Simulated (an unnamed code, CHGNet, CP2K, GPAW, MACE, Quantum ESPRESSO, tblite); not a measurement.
## Running Ge(111) slab, H on both faces (54 atoms) with CP2K

How do the settings of CP2K change the result for Ge(111) slab, H on both faces (54 atoms)? A plane-wave run serves as the yardstick.

Calculated with CP2K 2026.2; the method is named at each step.

**1. The starting structure**

The cell holds 54 atoms: 36 Ge and 18 H. Cell: a = 12.002 Å, b = 12.002 Å, c = 19.143 Å, α = 90.0°, β = 90.0°, γ = 120.0°. It derives from Ge (diamond-structure). Diamond-structure Ge (a = 5.658 Å), (111) slab of 4 atomic planes, 3 x 3 surface cells, H on the broken bonds of both faces, 12 Å of vacuum; displaced by a Gaussian of 0.02 Å. Then every atom was moved at random, 0.02 Å r.m.s. a Cartesian component (hydrogen 0.6 of that). Regions: slab, 36 atoms (36 Ge); hydrogen, 18 atoms (18 H). Vacuum lies along c.

The yardstick, on the same geometry:

| Quantity | Value |
| --- | --- |
| method | Kohn-Sham DFT, PBE, PAW, plane waves (unnamed code); cutoff 420 eV, Γ point, fermi-dirac smearing of 0.05 eV; PAW set soft_2 |
| r.m.s. force component | 0.5381 eV/Å |
| longest force | 2.251 eV/Å |
| gap (highest filled to lowest empty level) | 0.6908 eV |
| SCF cycles | 10 |
| time | 20 s on 4 threads of Arm Neoverse V2, shared host |
| CPU time | 77 s |

**2. PBE, DZVP-MOLOPT-SR, 450/50 Ry, OT CG**

Method: Kohn-Sham DFT, PBE, GTH-PBE pseudopotentials, Gaussian and plane waves, DZVP-MOLOPT-SR-GTH, orbital transformation.

Contents of input.inp:

```
&GLOBAL
  PROJECT cell
  RUN_TYPE ENERGY_FORCE
  PRINT_LEVEL LOW
&END GLOBAL
&FORCE_EVAL
  METHOD QS
  &DFT
    BASIS_SET_FILE_NAME BASIS_MOLOPT
    POTENTIAL_FILE_NAME GTH_POTENTIALS
    &MGRID
      CUTOFF 450
      REL_CUTOFF 50
    &END MGRID
    &QS
      EPS_DEFAULT 1.0E-12
    &END QS
    &SCF
      SCF_GUESS ATOMIC
      EPS_SCF 1.0E-06
      MAX_SCF 30
      &OT
        MINIMIZER CG
        PRECONDITIONER FULL_ALL
        ENERGY_GAP 0.001
      &END OT
      &OUTER_SCF
        EPS_SCF 1.0E-06
        MAX_SCF 8
      &END OUTER_SCF
      &PRINT
        &RESTART OFF
        &END RESTART
      &END PRINT
    &END SCF
    &XC
      &XC_FUNCTIONAL PBE
      &END XC_FUNCTIONAL
    &END XC
    &PRINT
      &MULLIKEN ON
      &END MULLIKEN
      &HIRSHFELD ON
        SHAPE_FUNCTION DENSITY
      &END HIRSHFELD
      &MO_CUBES
        NHOMO 1
        NLUMO 4
        WRITE_CUBE F
      &END MO_CUBES
    &END PRINT
  &END DFT
  &SUBSYS
    &CELL
      A 12.00243 0.00000 0.00000
      B -6.00122 10.39441 0.00000
      C 0.00000 0.00000 19.14331
    &END CELL
    &COORD
      SCALED
      Ge 0.44200 0.88879 0.43368
      Ge 0.66986 0.00325 0.39341
      Ge 0.22143 0.77871 0.60923
      Ge 0.44708 0.88614 0.56289
      Ge 0.44216 0.55468 0.43819
      Ge 0.66960 0.66773 0.39429
      Ge 0.22252 0.44146 0.60647
      Ge 0.44843 0.56181 0.56472
      Ge 0.77829 0.89093 0.43636
      Ge 0.00058 0.99921 0.39153
      Ge 0.55871 0.77746 0.60450
      Ge 0.77823 0.88843 0.56298
      Ge 0.44482 0.22131 0.43645
      Ge 0.66648 0.32951 0.39359
      Ge 0.22533 0.11416 0.60646
      Ge 0.44609 0.21901 0.56321
      Ge 0.77303 0.55332 0.43493
      Ge 0.99866 0.66265 0.39135
      Ge 0.56105 0.44897 0.60581
      Ge 0.77792 0.55550 0.56379
      Ge 0.11296 0.88848 0.43795
      Ge 0.33118 0.99799 0.39355
      Ge 0.89130 0.77920 0.60582
      Ge 0.11012 0.88615 0.56332
      Ge 0.77717 0.22538 0.43590
      Ge 0.99879 0.33631 0.39272
      Ge 0.55674 0.11043 0.60794
      Ge 0.77990 0.21979 0.56172
      Ge 0.11091 0.55649 0.43506
      Ge 0.33500 0.66805 0.39326
      Ge 0.88782 0.44393 0.60629
      Ge 0.11182 0.55400 0.56350
      Ge 0.10683 0.22598 0.43768
      Ge 0.33346 0.32980 0.39202
      Ge 0.89043 0.11306 0.60992
      Ge 0.10794 0.21819 0.56262
      H 0.66612 0.99995 0.31245
      H 0.22590 0.78095 0.68609
      H 0.66478 0.66449 0.31328
      H 0.22180 0.44729 0.68687
      H 0.99737 0.00093 0.31478
      H 0.55438 0.77706 0.68752
      H 0.66717 0.33027 0.31220
      H 0.21941 0.10710 0.68635
      H 0.99513 0.66215 0.31256
      H 0.55733 0.44567 0.68715
      H 0.33552 0.00276 0.31275
      H 0.89035 0.77993 0.68729
      H 0.00215 0.33430 0.31634
      H 0.55697 0.11266 0.68618
      H 0.32934 0.66473 0.31298
      H 0.88963 0.44229 0.68834
      H 0.33505 0.33782 0.31226
      H 0.88721 0.10977 0.68585
    &END COORD
    &KIND Ge
      BASIS_SET DZVP-MOLOPT-SR-GTH-q4
      POTENTIAL GTH-PBE-q4
    &END KIND
    &KIND H
      BASIS_SET DZVP-MOLOPT-SR-GTH-q1
      POTENTIAL GTH-PBE-q1
    &END KIND
  &END SUBSYS
  &PRINT
    &FORCES ON
    &END FORCES
  &END PRINT
&END FORCE_EVAL
```

Started as:

```console
$ OMP_NUM_THREADS=2 cp2k.psmp -i input.inp > output.txt
```

Numbers of over 12 decimals in the logs are rounded to 6 here.

Output:

```text
CP2K| version string:                                       CP2K version 2026.2
 CP2K| Input file name                                                 input.inp
 GLOBAL| Basis set file name                                        BASIS_MOLOPT
 GLOBAL| Potential file name                                      GTH_POTENTIALS
 GLOBAL| Run type                                                   ENERGY_FORCE
 GLOBAL| Total number of message passing processes                             1
 GLOBAL| Number of threads for this process                                    2
 TOTAL NUMBERS AND MAXIMUM NUMBERS
  Total number of            - Atomic kinds:                                   2
                             - Atoms:                                         54
                             - Shell sets:                                    54
                             - Shells:                                       234
                             - Primitive Cartesian functions:                234
                             - Cartesian basis functions:                    594
                             - Spherical basis functions:                    558
  Maximum angular momentum of- Orbital basis functions:                        2
                             - Local part of the GTH pseudopotential:          2
                             - Non-local part of the GTH pseudopotential:      4
 SCF PARAMETERS         Density guess:                                    ATOMIC
                        max_scf:                                              30
                        eps_scf:                                        1.00E-06
                        Outer loop SCF in use
                        eps_scf                                         1.00E-06
                        max_scf                                                8
 Extrapolation method: initial_guess
 Number of electrons:                                                        162
[... lines left out ...]
  Step     Update method      Convergence         Total energy    Change
[... lines left out ...]
  Total energy:                                              -151.423425
  outer SCF iter =    1 RMS gradient =   0.19E-03 energy =       -151.4234254558
  ----------------------------------- OT ---------------------------------------
  Minimizer      : CG                  : conjugate gradient
  Preconditioner : FULL_ALL            : diagonalization, state selective
  Precond_solver : DEFAULT
  Line search    : 2PNT                : 2 energies, one gradient
  stepsize       :    0.15000000                  energy_gap     :    0.00100000
  eps_taylor     :   0.10000E-15                  max_taylor     :             4
  ----------------------------------- OT ---------------------------------------
  Step     Update method      Convergence         Total energy    Change
[...]
- OT LS       0.11E+00                    -151.4239120253
     6 OT CG       0.11E+00    0.00000131      -151.4239120267 -5.24E-08
     - OT LS       0.12E+00                    -151.4239120311
     7 OT CG       0.12E+00    0.00000050      -151.4239120312 -4.48E-09
  *** SCF run converged in     7 steps ***
  Electronic density on regular grids:       -162.0000000000       -0.0000000000
  Core density on regular grids:              161.9999999995       -0.0000000005
  Total charge density on r-space grids:       -0.0000000006
  Total charge density g-space grids:          -0.0000000006
  Overlap energy of the core charge distribution:               1.74925e-05
  Self energy of the core charge distribution:               -326.289642
  Core Hamiltonian energy:                                     81.192371
  Hartree energy:                                             142.265316
  Exchange-correlation energy:                                -48.591975
  Total energy:                                              -151.423912
  outer SCF iter =    2 RMS gradient =   0.50E-06 energy =       -151.4239120312
  outer SCF loop converged in   2 iterations or   72 steps
 !-----------------------------------------------------------------------------!
                     Mulliken Population Analysis
 #  Atom  Element  Kind  Atomic population                           Net charge
       1     Ge       1          4.032330                             -0.032330
       2     Ge       1          4.050532                             -0.050532
       3     Ge       1          4.015524                             -0.015524
[...]
53     H        2          0.927276                              0.072724
      54     H        2          0.944846                              0.055154
 # Total charge                            162.000000                 -0.000000
 !-----------------------------------------------------------------------------!
 !-----------------------------------------------------------------------------!
                           Hirshfeld Charges
  #Atom  Element  Kind  Ref Charge     Population                    Net charge
      1       Ge     1       4.000          3.996                         0.004
      2       Ge     1       4.000          3.954                         0.046
      3       Ge     1       4.000          3.950                         0.050
[...]
53       H      2       1.000          1.048                        -0.048
     54       H      2       1.000          1.048                        -0.048
  Total Charge                                                           -0.000
 !-----------------------------------------------------------------------------!
  Eigenvalues of the occupied subspace spin            1
      -0.47424831     -0.44158609     -0.43698192     -0.43478570
      -0.43435706     -0.43232696     -0.43186301     -0.43022564
      -0.40461748     -0.40181046     -0.40090861     -0.40041794
[...]
-0.07416864     -0.06132476     -0.05563643     -0.03477610
      -0.02863946
 Fermi Energy [eV] :   -0.779319
  Using OT eigensolver for additional unoccupied orbitals spin            1
  Lowest Eigenvalues of the unoccupied subspace spin            1
 WARNING : did not converge in ot_eigensolver
 number of iterations          299  exceeded maximum
 current gradient / target gradient   1.1892186042119601E-004  /    1.0000000000000001E-005
      -0.00308723      0.00792290      0.02073664      0.02233813
 HOMO - LUMO gap [eV] :    0.695311
 ENERGY| Total FORCE_EVAL ( QS ) energy [hartree]           -151.423912
 FORCES| Atomic forces [hartree/bohr]
 FORCES|   Atom     x               y               z               |f|
 FORCES|      1  1.09619495E-02  3.82831198E-03  4.78463560E-03   1.25583855E-02
 FORCES|      2 -8.52246275E-03 -3.98509715E-03 -2.15315973E-03   9.65139718E-03
 FORCES|      3  9.86345708E-03 -5.93444976E-03 -3.26220734E-02   3.45934264E-02
[...]
FORCES|     53  3.53848870E-04 -1.29396601E-03 -2.96812713E-03   3.25719753E-03
 FORCES|     54 -5.27598902E-04  6.75195240E-04  3.05969259E-02   3.06089223E-02
 FORCES| Sum    -2.84696776E-07 -1.60272893E-07  3.53225699E-07
 FORCES| Total atomic force                                       4.81152833E-07
```

Banners, paths, timers and routine set-up lines are dropped from the logs unmarked, and long logs keep their key lines alone; longer cuts are marked.

The solver for the empty levels stopped short of its threshold, so the gap is rough.

Numbers from this run, and their distance from the reference:

```
r.m.s. force component                           : 0.5046 eV/Å
r.m.s. difference of force components            : 95.3 meV/Å
longest difference of force vectors              : 264.5 meV/Å
force difference over r.m.s. force               : 17.71 %
slope of forces against the reference's          : 0.924
correlation of force components                  : 0.9853
gap (highest filled to lowest empty level) : 0.6953 eV
gap difference                                   : 0.0045 eV
```

Length of the force difference by element (eV/Å):

```
element  atoms  mean  most
     Ge     36  0.12  0.26
      H     18  0.17  0.20
```

Local excerpt of 14 atoms (numbers count through the whole input) about Ge35, whose charge lies farthest from its element's mean; x, y, z are measured from there.

```csv
atom,x,y,z,distance (Å),bonds,Hirshfeld charge (e),Fx,Fy,Fz (eV/Å)
Ge35,0.00,0.00,0.00,0.00,4,0.06,-0.01,-0.49,-2.02
H54,-0.02,-0.03,1.45,1.45,1,-0.05,-0.03,0.03,1.57
Ge36,1.98,1.09,-0.91,2.44,4,0.01,0.24,0.38,0.71
Ge28,-1.97,1.11,-0.92,2.44,4,0.00,-0.43,0.33,0.76
Ge12,0.00,-2.33,-0.90,2.50,4,0.00,0.27,0.45,0.38
Ge7,2.02,3.41,-0.07,3.96,4,0.04,0.00,0.23,-0.19
Ge31,-2.02,3.44,-0.07,3.99,4,0.04,0.29,-0.19,0.18
Ge27,-3.99,-0.03,-0.04,3.99,4,0.05,0.34,-0.31,-1.12
Ge33,1.92,1.17,-3.30,3.99,4,0.00,0.67,-0.54,-0.90
Ge11,-1.97,-3.49,-0.10,4.01,4,0.04,-0.19,0.39,0.99
Ge23,2.01,-3.47,-0.08,4.01,4,0.05,-0.26,-0.24,0.18
Ge15,4.01,0.01,-0.07,4.01,4,0.05,-0.09,-0.59,-0.45
Ge9,-0.01,-2.31,-3.32,4.05,4,0.00,0.34,-0.07,-0.36
Ge25,-2.03,1.17,-3.33,4.07,4,0.01,0.61,-0.39,-0.22
```

Forces lie 18 % from the reference's; the SCF took 72 steps.

**3. GFN1-xTB, OT DIIS**

Method: GFN1-xTB tight binding (the program's own implementation), orbital transformation.

Contents of input.inp:

```
&GLOBAL
  PROJECT cell
  RUN_TYPE ENERGY_FORCE
  PRINT_LEVEL LOW
&END GLOBAL
&FORCE_EVAL
  METHOD QS
  &DFT
    &QS
      METHOD XTB
      &XTB
        GFN_TYPE 1
        DO_EWALD T
        CHECK_ATOMIC_CHARGES F
      &END XTB
    &END QS
    &SCF
      SCF_GUESS ATOMIC
      EPS_SCF 1.0E-06
      MAX_SCF 30
      &OT
        MINIMIZER DIIS
        PRECONDITIONER FULL_SINGLE_INVERSE
      &END OT
      &OUTER_SCF
        EPS_SCF 1.0E-06
        MAX_SCF 8
      &END OUTER_SCF
      &PRINT
        &RESTART OFF
        &END RESTART
      &END PRINT
    &END SCF
    &PRINT
      &MULLIKEN ON
      &END MULLIKEN
      &MO_CUBES
        NHOMO 1
        NLUMO 4
        WRITE_CUBE F
      &END MO_CUBES
    &END PRINT
  &END DFT
  &SUBSYS
    &CELL
      A 12.00243 0.00000 0.00000
      B -6.00122 10.39441 0.00000
      C 0.00000 0.00000 19.14331
    &END CELL
    &COORD
      Ge -0.02875 9.23845 8.30207
      Ge 8.02044 0.03378 7.53117
      Ge -2.01551 8.09423 11.66268
      Ge 0.04813 9.21090 10.77558
      Ge 1.97824 5.76557 8.38841
      Ge 4.02963 6.94066 7.54802
      Ge 0.02148 4.58872 11.60984
      Ge 2.01070 5.83968 10.81061
      Ge 3.99470 9.26069 8.35337
      Ge -5.98952 10.38620 7.49518
      Ge 2.04017 8.08124 11.57213
      Ge 4.00899 9.23471 10.77730
      Ge 4.01079 2.30039 8.35510
      Ge 6.02192 3.42506 7.53462
      Ge 2.01941 1.18663 11.60965
      Ge 4.03984 2.27648 10.78170
      Ge 5.95764 5.75143 8.32600
      Ge 8.00964 6.88786 7.49173
      Ge 4.03960 4.66678 11.59721
      Ge 6.00325 5.77409 10.79281
[... 30 atom lines left out ...]
      H -0.03631 6.90948 5.99147
      H 8.02344 4.59734 13.17711
      H 1.99408 3.51144 5.97769
      H 9.98992 1.14099 13.12944
    &END COORD
  &END SUBSYS
  &PRINT
    &FORCES ON
    &END FORCES
  &END PRINT
&END FORCE_EVAL
```

Started as:

```console
$ OMP_NUM_THREADS=1 cp2k.psmp -i input.inp > output.txt
```

Output:

```text
CP2K| version string:                                       CP2K version 2026.2
 CP2K| Input file name                                                 input.inp
 GLOBAL| Basis set file name                                           BASIS_SET
 GLOBAL| Potential file name                                           POTENTIAL
 GLOBAL| Run type                                                   ENERGY_FORCE
 GLOBAL| Total number of message passing processes                             1
 GLOBAL| Number of threads for this process                                    1
[... lines left out ...]
 Number of electrons:                                                        162
[... lines left out ...]
  Step     Update method    Convergence         Total energy    Change
[... lines left out ...]
  Total energy:                                               -70.494406
[... lines left out ...]
  Step     Update method    Convergence         Total energy    Change
[... lines left out ...]
  *** SCF run converged in     7 steps ***
[... lines left out ...]
  Total energy:                                               -70.494406
[... lines left out ...]
  outer SCF loop converged in   2 iterations or   37 steps
[... lines left out ...]
      53     H          2                 0.968770                      0.031230
      54     H          2                 0.963050                      0.036950
 # Total charge                         162.000000                     -0.000000
  Eigenvalues of the occupied subspace spin            1
      -0.74978053     -0.73688544     -0.73295442     -0.73142643
      -0.73132852     -0.73054802     -0.73047965     -0.72943672
      -0.71767570     -0.71608628     -0.71600818     -0.71583156
[...]
-0.47334596     -0.47289403     -0.47255093     -0.47184433
      -0.47163822     -0.46242299     -0.45932075     -0.43671476
      -0.43242352
 Fermi Energy [eV] :  -11.766843
 ENERGY| Total FORCE_EVAL ( QS ) energy [hartree]            -70.494406
 FORCES| Atomic forces [hartree/bohr]
 FORCES|   Atom     x               y               z               |f|
 FORCES|      1  9.70520632E-03  3.07991990E-03 -1.13268169E-04   1.01828172E-02
 FORCES|      2 -6.91699398E-03 -2.91114148E-03  2.59018064E-03   7.93905449E-03
 FORCES|      3  7.81849197E-03 -4.70480661E-03 -2.87419861E-02   3.01556924E-02
[...]
FORCES|     53  4.33765696E-04 -1.12080556E-03  5.19916617E-03   5.33626149E-03
 FORCES|     54 -3.68493424E-04  6.25380127E-04  1.71640600E-02   1.71794017E-02
 FORCES| Sum    -4.11362567E-15 -3.90128468E-15 -8.11156697E-15
 FORCES| Total atomic force                                       9.89643658E-15
```

Against the reference:

| Item | Value |
| --- | --- |
| r.m.s. force component | 0.4422 eV/Å |
| r.m.s. difference of force components | 222.6 meV/Å |
| longest difference of force vectors | 825.9 meV/Å |
| force difference over r.m.s. force | 41.37 % |
| slope of forces against the reference's | 0.7522 |
| correlation of force components | 0.9152 |

Against the first run (18 %), the force difference from the reference is 41 % (37 SCF steps against 72); the model has changed, so this is no error of the program alone.

The difference per atom is largest on H (0.58 eV/Å on average, against 0.18 on Ge).

(Part 1 of 3 ends here.)

[Also dropped from logs without a mark: logging warnings of Python, and SIESTA's first energy breakdown and zero terms.]

[Logs are printed without paths, hosts, clocks, repeated set-up lines and the standing remarks that a program may print on its own settings, such as how far it seeks lower states.]

[Hosts, paths, dates, database ids (printed as entryN), source tags and the programs' standing remarks are cut or masked in the printed files.]

[This study's Quantum ESPRESSO runs used version 7.5.]
